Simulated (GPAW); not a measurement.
## Na chain with two Li atoms in line: current against bias, fitted and tested on a withheld row

System: Na chain with two Li atoms in line, 14 Na and 2 Li in the cell. Cell as run: a = 9.000, b = 9.000, c = 52.091 Å, angles 90.0, 90.0, 90.0°, 16 atoms. From the study “Geometry or basis: what sets the conductance of a Na chain with two Li atoms in line”.

Method: GPAW LCAO, PAW setups; relaxation of the junction within the symmetry of its start, lead ends held; GPAW LCAO, PAW setups; Landauer transmission from Green's functions with principal layers (ASE), zero bias (GPAW 26.7.0). Settings shared by all rows: DZP basis, PBE, grid spacing 0.2 Å, smearing width 0.1 eV, energies (-2, 2, 0.025) eV, broadening 0.0001 eV, 1×1×2 SCF mesh, 9 k-points along the leads, period 13.2 Å, temperature 300 K. The leads kept an estimated spacing and the cell its length, so the junction may be under some tension or compression. The geometry comes from the orbital basis, which tends to overbind, and kept the symmetry of the start, so a structure of lower symmetry may lie lower. The currents use the zero-bias T(E) throughout, which holds only while the bias is small against the distance to the nearest feature.

Current through one cell, from the zero-bias transmission. not self-consistent under bias; the bias window is split evenly.

Results; the value marked ? is withheld:

| bias (V) | current (μA) |
| --- | --- |
| 0.1 | 7.7 |
| 0.2 | 15.4 |
| 0.5 | ? |
| 1 | 76.9 |
| 1.5 | 114.5 |
| 2 | 137.7 |

Fit the rows given and predict the current at bias = 0.5 V.

**Law.** With a transmission fixed at zero bias and a window split evenly, the current is odd in the bias: the first term is the conductance and the next ones follow the change of the transmission across the window. In symbols, I = c1 V + c3 V³ + c5 V⁵, with current in μA.

**Fit.** Least squares on 5 rows gives c1 = 75.116, c3 = 3.1772 and c5 = -1.1854.

| bias (V) | computed | fit | computed − fit |
| --- | --- | --- | --- |
| 0.1 | 7.7 | 7.51 | 0.19 |
| 0.2 | 15.4 | 15.05 | 0.35 |
| 1 | 76.9 | 77.11 | -0.21 |
| 1.5 | 114.5 | 114.40 | 0.10 |
| 2 | 137.7 | 137.72 | -0.02 |

In this fit the linear term is a conductance of 0.969 G₀ (G₀ = 77.48 μS).

**Prediction.** At bias = 0.5 V the law predicts 37.92 μA. The computed value is 38.6 μA, 0.68 above the prediction (1.8 % of it). The row lies between fitted rows, so this is an interpolation. The miss is 3.3 times the rms residual of the fit, 0.21.

The run (GPAW, transmission, PBE, LCAO, Na7Li, 16 atoms, k-mesh 1×1×2, basis dzp, transverse mesh 1×1) took 2.6 min on 1 thread of Arm Neoverse N1, shared host.

[Hosts, paths, dates, database ids (printed as entryN), source tags and the programs' standing remarks are cut or masked in the printed files.]
